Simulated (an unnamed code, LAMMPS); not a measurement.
# A ladder of settings on glassy 63ZnO-37GeO2 (mol %) (102 atoms), part 3 of 3

Aim: see how far forces, energy, pressure and gap of glassy 63ZnO-37GeO2 (mol %) (102 atoms) move when the settings change, and what each change costs. A setting counts as converged where the r.m.s. difference of forces stays under 1 % of the r.m.s. force.

unnamed code; Kohn-Sham DFT, PBE, PAW (set soft_2), plane waves.

The cell: 27 Zn, 16 Ge and 59 O. The quench rate of 50 K/ps is many orders above laboratory rates. The starting topology of bonds comes from the classical model. Sampling is at Γ alone, for a cell whose shortest periodic width is 11 Å.

So far, gap on the k-mesh (eV): step 10 (what the reference run shows) 0.658.

## 11. Structure statistics

Bonds and neighbours are counted at the geometry of the runs.

Density 4.60 g/cm³, 13.69 Å³ an atom.

g(r), total and by pair (bins of 0.2 Å):

| r (Å) | total | O-O | O-Zn | O-Ge | Zn-Zn | Zn-Ge | Ge-Ge |
| --- | --- | --- | --- | --- | --- | --- | --- |
| 1.60 | 0.38 | 0.00 | 0.00 | 2.10 | 0.00 | 0.00 | 0.00 |
| 1.80 | 1.98 | 0.00 | 0.20 | 10.60 | 0.00 | 0.00 | 0.00 |
| 2.00 | 2.55 | 0.00 | 8.34 | 0.00 | 0.00 | 0.00 | 0.00 |
| 2.20 | 0.20 | 0.00 | 0.66 | 0.00 | 0.00 | 0.00 | 0.00 |
| 2.40 | 0.05 | 0.00 | 0.18 | 0.00 | 0.00 | 0.00 | 0.00 |
| 2.60 | 0.38 | 0.58 | 0.15 | 0.17 | 1.51 | 0.00 | 0.00 |
| 2.80 | 1.36 | 3.54 | 0.13 | 0.00 | 1.73 | 0.16 | 0.00 |
| 3.00 | 0.99 | 1.76 | 0.42 | 0.13 | 2.19 | 1.00 | 0.47 |
| 3.20 | 1.11 | 1.58 | 0.34 | 0.11 | 2.07 | 3.26 | 1.69 |
| 3.40 | 1.36 | 1.44 | 0.91 | 0.52 | 2.27 | 3.12 | 3.80 |
| 3.60 | 0.76 | 0.72 | 0.75 | 0.62 | 0.94 | 1.31 | 0.00 |
| 3.80 | 1.02 | 0.86 | 1.15 | 1.60 | 0.74 | 0.36 | 0.31 |
| 4.00 | 0.97 | 0.44 | 1.33 | 1.89 | 0.38 | 0.32 | 0.54 |
| 4.20 | 0.99 | 0.52 | 1.23 | 1.73 | 0.78 | 0.43 | 1.46 |
| 4.40 | 1.11 | 0.61 | 1.44 | 1.79 | 0.64 | 0.72 | 1.35 |
| 4.60 | 1.09 | 0.72 | 1.58 | 1.36 | 0.43 | 0.92 | 0.60 |
| 4.80 | 1.15 | 1.09 | 1.44 | 0.90 | 0.99 | 0.95 | 1.32 |
| 5.00 | 0.99 | 1.02 | 0.91 | 0.90 | 0.73 | 1.35 | 1.92 |
| 5.20 | 0.86 | 1.22 | 0.61 | 0.54 | 0.91 | 0.71 | 1.76 |
| 5.40 | 0.97 | 1.42 | 0.59 | 0.67 | 0.98 | 1.33 | 0.58 |

Bonds by pair of elements; cutoffs follow the first minimum of g(r), held within bounds set by covalent radii, and pairs that aren't listed don't count as bonded:

| pair A-B | cutoff (Å) | bonds | mean length (Å) | spread (Å) | shortest (Å) | B about A | A about B |
| --- | --- | --- | --- | --- | --- | --- | --- |
| O-Zn | 2.5 | 109 | 2.02 | 0.099 | 1.86 | 1.85 | 4.04 |
| O-Ge | 2.17 | 64 | 1.73 | 0.025 | 1.67 | 1.08 | 4 |

How many atoms have how many bonded neighbours:

| element | mean | 2 | 3 | 4 | 5 |
| --- | --- | --- | --- | --- | --- |
| Ge | 4 | 0 | 0 | 16 | 0 |
| O | 2.93 | 17 | 30 | 11 | 1 |
| Zn | 4.04 | 0 | 3 | 20 | 4 |

Bond angles (no mean is given where the spread exceeds 20°):

| angle | count | mean (°) | spread (°) |
| --- | --- | --- | --- |
| O-Zn-O | 169 | 109 | 19.5 |
| O-Ge-O | 96 | 109 | 6.4 |
| Zn-O-Zn | 94 | - | - |
| Ge-O-Zn | 74 | 125 | 14.3 |
| Ge-O-Ge | 15 | 149 | 15 |

Oxygen atoms by the number of network formers (Si, P, Ge, B, Al, As, Ga) bound to them:

| network formers bound to O | O atoms | per cent |
| --- | --- | --- |
| 0 | 10 | 16.9 |
| 1 | 34 | 57.6 |
| 2 | 15 | 25.4 |

Network units: each former by its oxygen neighbours and how many of them bridge to another former:

| former | O neighbours | bridging O | atoms |
| --- | --- | --- | --- |
| Ge | 4 | 0 | 3 |
| Ge | 4 | 1 | 2 |
| Ge | 4 | 2 | 7 |
| Ge | 4 | 3 | 2 |
| Ge | 4 | 4 | 2 |

Bond length by coordination (bonds to H left out):

| element | coordination | atoms | mean bond length (Å) |
| --- | --- | --- | --- |
| O | 2 | 17 | 1.76 |
| O | 3 | 30 | 1.91 |
| O | 4 | 11 | 2.00 |
| O | 5 | 1 | 2.09 |
| Zn | 3 | 3 | 1.94 |
| Zn | 4 | 20 | 2.01 |
| Zn | 5 | 4 | 2.10 |

Rings of the network by King's shortest-path rule, up to 12 atoms, one path for each pair of neighbours; H, halogens, alkali and alkaline-earth atoms are left out, and the last column divides by all other atoms, bonded or not:

| ring size (atoms) | rings | per network atom |
| --- | --- | --- |
| 4 | 21 | 0.206 |
| 6 | 45 | 0.441 |
| 8 | 64 | 0.627 |
| 10 | 32 | 0.314 |
| 12 | 7 | 0.069 |

For some of the pairs, g(r) has its first main peak near 2.8 Å (O-O), 2.0 Å (O-Zn), 1.7 Å (O-Ge), 3.3 Å (Zn-Ge) and 3.3 Å (Ge-Ge). By these cutoffs all Ge atoms have 4, 51 % of O atoms have 3 and 74 % of Zn atoms have 4 bonded neighbours. Counting bonds to Ge alone, not to Zn, 25 % of the oxygens join two of these atoms and 58 % one; 17 % join none. The commonest Ge unit has 4 oxygens, 2 of them shared with other formers (7 of 16 atoms). Rings of 8 atoms are the most common (38 % of those counted); sizes run from 4 to 12, where the search stops.

A closer look about O100, which has 4 bonded neighbours where the commonest count for O is 3: 8 atoms, nearest first, numbered in the order of the input, with positions taken from that point.

| atom | x | y | z | distance (Å) | bonds | Löwdin charge (e) | Fx | Fy | Fz (eV/Å) |
| --- | --- | --- | --- | --- | --- | --- | --- | --- | --- |
| O100 | 0.00 | 0.00 | 0.00 | 0.00 | 4 | -1.23 | 0.46 | -0.20 | -0.13 |
| Zn7 | -1.62 | 0.49 | 1.00 | 1.96 | 4 | 1.43 | -0.03 | 0.76 | 0.14 |
| Zn19 | 1.65 | 0.67 | 0.87 | 1.98 | 4 | 1.49 | -0.32 | -0.19 | 0.61 |
| Zn27 | -1.12 | 0.26 | -1.72 | 2.06 | 5 | 1.42 | -0.74 | 0.38 | 0.14 |
| Zn13 | -0.43 | -2.01 | 0.28 | 2.08 | 5 | 1.42 | -0.06 | -0.40 | -0.01 |
| O82 | -0.59 | -2.04 | -1.79 | 2.78 | 5 | -1.23 | -0.10 | 0.06 | 0.29 |
| Zn26 | 1.09 | 1.77 | -1.92 | 2.83 | 5 | 1.43 | -0.68 | 0.78 | 0.46 |
| O102 | -2.36 | -1.33 | 1.11 | 2.93 | 4 | -1.22 | 0.00 | -0.11 | -0.13 |

The column of bonds counts only the pairs O-Zn within 2.50 Å, O-Ge within 2.17 Å; other neighbours, such as metal atoms beside each other in a compound, aren't counted, and periodic images can show an atom twice.

## 12. Outcome

```
free energy per atom                             : -1880.4176 eV/atom
pressure                                         : 6.397 GPa
r.m.s. force component                           : 0.8335 eV/Å
gap (highest filled to lowest empty level) : 0.6579 eV
wall time of the 6 DFT runs                      : 3.5 min
```

Tightening the reference moves its forces by 0.0015 % with the preset high at the same cutoff, within the tolerance. No finished run tests a higher cutoff or a denser k-mesh on its own, so convergence there is open. Of the other numerical variants, scf.mixing.algorithm = "broyden", scf.mixing.beta = 0.2 and scf.n_extra_bands = 8 (0.0015 %) stays within 1 % of the reference. Among the changes of functional, dispersion, potentials or spin set against this reference, functional LDA moves the forces most, by 165 meV/Å r.m.s. (20 %).

The highest filled and lowest empty levels differ by 0.658 eV (at Γ alone); a semilocal functional tends to put such gaps too low. In a disordered cell it changes from sample to sample, and tail or defect levels can set it. Counting bonds as in the table, all Ge atoms have 4, 51 % of O atoms have 3 and 74 % of Zn atoms have 4 bonded neighbours.

**Limits.** The geometry was minimised with a classical potential after classical dynamics and isn't relaxed at this level: its force components are 0.83 eV/Å r.m.s. The pressure of 6.4 GPa belongs to a cell and atoms that aren't relaxed at this level.

Measured cost of this study's runs, whether or not they are used above (Zn27Ge16O59, 102 atoms), on shared hosts:

| program | run | level | k-mesh | cutoff | hardware | runs | wall time |
| --- | --- | --- | --- | --- | --- | --- | --- |
| unnamed code | SCF and DOS | PBE | 1×1×1 | 420 eV | 4 threads of Intel Xeon Platinum 8488C (Sapphire Rapids) | 3 | 34 to 43 s each |
| unnamed code | SCF and DOS | LDA | 1×1×1 | 420 eV | 4 threads of Intel Xeon Platinum 8488C (Sapphire Rapids) | 1 | 33 s |
| unnamed code | SCF and DOS | RPBE | 1×1×1 | 420 eV | 4 threads of Intel Xeon Platinum 8488C (Sapphire Rapids) | 1 | 34 s |
| unnamed code | SCF and DOS | PBEsol | 1×1×1 | 420 eV | 4 threads of Intel Xeon Platinum 8488C (Sapphire Rapids) | 1 | 33 s |

[Logs are printed without paths, hosts, clocks, repeated set-up lines and the standing remarks that a program may print on its own settings, such as how far it seeks lower states.]

[Hosts, paths, dates, database ids (printed as entryN), source tags and the programs' standing remarks are cut or masked in the printed files.]
